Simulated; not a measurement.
# Transmission past a defect: armchair BN nanoribbon (N = 3, H edges), P in place of one edge or surface N, part 2 of 4

Wanted: the relaxed defect and the transmission past it, beside the channels of the perfect wire.

DFT PBE, plane waves, PAW; relaxation of a wire's period (the session's first sound run).

So far. Step 2 (The relaxed wire): The cell's length comes to 4.423 Å with spin left out.

## Step 3: Bands of the perfect wire

This step: DFT PBE, plane waves, PAW; channels and complex bands of a perfect wire.

At the relaxed period the Bloch states of the perfect wire are found at each energy: those that move forward count the open channels, and those that decay describe how a disturbance dies away inside the wire itself. An energy step of 0.035 eV is under the 0.039 eV that the program asks for its thermal average at 300 K.

input.yaml

```yaml
crystal:
  lattice:
    - [11.503, 0.0, 0.0]
    - [0.0, 7.0, 0.0]
    - [0.0, 0.0, 4.4233325404]
  atoms:
    - { symbol: B, position: [0.392216367, 0.5, 0.004912244] }
    - { symbol: B, position: [0.607812504, 0.5, 0.004912244] }
    - { symbol: "N", position: [0.394732739, 0.5, 0.326165498] }
    - { symbol: "N", position: [0.605296131, 0.5, 0.326165498] }
    - { symbol: H, position: [0.317739694, 0.5, 0.438110253] }
    - { symbol: H, position: [0.682289177, 0.5, 0.438110253] }
    - { symbol: B, position: [0.500014435, 0.5, 0.502744501] }
    - { symbol: "N", position: [0.500014435, 0.5, 0.834653632] }
    - { symbol: H, position: [0.29903744, 0.5, 0.880503743] }
    - { symbol: H, position: [0.700991431, 0.5, 0.880503743] }
kpoints:
  mp_grid: { grid: [1, 1, 19] }
scf:
  occupations: { method: fermi_dirac, width: 0.05 }
hamiltonian:
  xc: pbe
output:
  transmission:
    e_range: [-1.26, 1.26]
    de: 0.035
    kmesh: [1, 1]
    reduced_basis: true
    leads: [[0, 0]]
basis:
  ecutwfc: "350 eV"
```

Started as:

```console
$ dft run input.yaml --threads 4 --pin off --max-ram 16384MiB --backend cpu --events-out ev --progress --plain --runs-dir out
```

Numbers of over 12 decimals in the logs are rounded to 6 here.

What it wrote:

```text
Warning: basis.ecutwfc = 350 eV is below the records' recommended 420 eV, and the density's cutoff is lower with it unless basis.ecutrho_ratio is high enough to keep the records' density cutoff: compare with a run at a higher cutoff
[...]
Crystal: 10 atoms, lattice volume = 356.171 Å³
Basis set: ecut = 350 eV, 5335 PW (Γ)
Bands: 24, of which v1, the nominal top of the filled ones, is band 14 counted from 1 (13 counted from 0)
Symmetry: 4 space group operations
[...]
k-points: 10 of 19 (time reversal used)
[...]
SCF iter   1: F=—  HF=-1689.545469 eV  |F-HF|=—  |Δ(HF+E_count)|=         —  Δρ=2.49e-3  dr2=1.28e-2  ethr=1.77e-3  ⟨swp⟩=7.3  Hψ=1435  notcnv=0  defer=1
[...]
SCF iter   7: F=-1689.551049 eV  HF=-1689.551049 eV  |F-HF|=2.41e-8  |Δ(HF+E_count)|=   4.44e-8  Δρ=3.37e-6  dr2=2.19e-8  ethr=3.57e-10  ⟨swp⟩=11.7  Hψ=1188  notcnv=0
SCF 1 converged in 7 iterations: F = -1689.551049 eV  dr2 = 2.19e-8
[...]
transmission: 5 of 30 steps passed
transmission: 10 of 30 steps passed
[...]
transmission: 30 of 30 steps passed
Second SCF, for the conductance: iteration 1, dr2 3.856e-8 eV
Second SCF, for the conductance: iteration 2, dr2 1.116e-8 eV
Second SCF, for the conductance: iteration 3, dr2 2.254e-9 eV
transmission: 5 of 30 steps passed
transmission: 10 of 30 steps passed
[...]
transmission: 30 of 30 steps passed
SCF converged after 7 iterations
Free energy (F): -1689.551049 eV
[...]
Internal energy: -1689.551049 eV  (E = F + TS)
E sigma→0 (E₀):  -1689.551049 eV
Fermi energy:    -1.904175 eV
[...]
--- Band table (eV; the first three rows and the last of 10) ---
  k-point 0: bands = [... 10 lower, -6.5461, -5.4508, -5.2232, -4.2228, 0.4157, 0.7696, 1.4930, 1.5454, ... 6 higher]
  k-point 1: bands = [... 10 lower, -6.5269, -5.4738, -5.2184, -4.2719, 0.4642, 0.7859, 1.4674, 1.5657, ... 6 higher]
  k-point 2: bands = [... 10 lower, -6.4862, -5.5399, -5.2038, -4.4123, 0.6018, 0.8350, 1.3949, 1.6268, ... 6 higher]
  k-point 9: bands = [... 10 lower, -6.7674, -6.3422, -6.2677, -5.0291, 0.6454, 2.0121, 2.4201, 2.7533, ... 6 higher]
--- Transmission ---
  basis      : 591 plane waves across, 5 finite elements along
  points     : 1, standing for a mesh of 1 x 1
  filling    : by a second SCF (3 iterations) under fermi_dirac of width 0.025852 eV on a mesh of 1 x 1 x 23, whose Fermi level is -1.903513 eV
  energies   : 73 from -1.260000 to 1.260000 eV about the Fermi level, 0.035000 eV apart; the leads are filled to 0.000000 eV, and channels, transmission and decay are at 0.000000 eV
  crystal 0  : N3H4B3, at the sites [0, 0], period 4.4233 Å: whole cells are its period
    offset         : up to 0.0000 Å between an atom of the period and one for which it stands
    channels       : 0.000000e0 a spin
    conductance    : none, crystal 0 has no channel at the energies, or these end too early or step too widely for 300 K: set another output.transmission.e_range or a lower de, or, where they end at an eighth of basis.ecutwfc, a higher one
    slowest decay  : 0.3476 /Å at (0.0000, 0.0000)
```

It took 62 s on 4 threads of Arm Neoverse V1, shared host; peak memory 0.65 GiB.

The column dr2 measures how far the density is from self-consistency, as an energy; F and HF (Harris–Foulkes) agree once it is small.

Numbers from this step:

```yaml
channels_at_the_energy_nearest_the_fermi_level_one_spin: 0
slowest_decay_in_the_lead_at_the_energy_nearest_the_fermi_level: 0.3476 Å⁻¹
band_gap: 4.638 eV
```

The open channels of the lead, one spin stays at 0 for energy from -1.26 to 1.26 eV.

The slowest values at each energy, most degenerate partners merged, listed up to 1.5 1/Å. Table of Im kz of the slowest decaying states by energy, zero at the Fermi level:

```tsv
energy (eV)	decay 1 (Å⁻¹)	decay 2 (Å⁻¹)	decay 3 (Å⁻¹)	decay 4 (Å⁻¹)
-1.26	0.295	0.537	0.539	0.591
-1.16	0.304	0.540	0.544	0.593
-1.05	0.312	0.543	0.550	0.594
-0.94	0.319	0.545	0.554	0.595
-0.84	0.325	0.547	0.559	0.597
-0.77	0.329	0.548	0.562	0.597
-0.67	0.334	0.550	0.566	0.598
-0.56	0.338	0.551	0.569	0.599
-0.46	0.341	0.553	0.572	0.599
-0.35	0.344	0.554	0.575	0.600
-0.24	0.346	0.554	0.578	0.600
-0.14	0.347	0.555	0.580	0.600
-0.04	0.348	0.555	0.582	0.600
0.00	0.348	0.555	0.583	0.600
0.04	0.348	0.555	0.583	0.599
0.14	0.347	0.555	0.585	0.599
0.24	0.346	0.555	0.586	0.599
0.35	0.344	0.554	0.587	0.592
0.46	0.342	0.554	0.583	0.588
0.56	0.338	0.553	0.574	0.589
0.67	0.334	0.552	0.564	0.589
0.77	0.330	0.550	0.553	0.589
0.84	0.326	0.546	0.549	0.589
0.94	0.320	0.534	0.547	0.589
1.05	0.313	0.521	0.545	0.588
1.16	0.305	0.508	0.543	0.587
1.26	0.296	0.493	0.541	0.585
```

By hand: a barrier of this wire, of length L, would pass T ∝ exp(−2κL) at this energy; with κ = 0.348 Å⁻¹ one decade takes ln 10 / (2κ) = 3.31 Å.

At the computed energy nearest the Fermi level there are 0 channels a spin; the gap is 4.64 eV.

(Part 2 of 4 ends here.)

[Logs are printed without paths, hosts, clocks, repeated set-up lines and the standing remarks that a program may print on its own settings, such as how far it seeks lower states.]

[Hosts, paths, dates, database ids (printed as entryN), source tags and the programs' standing remarks are cut or masked in the printed files.]
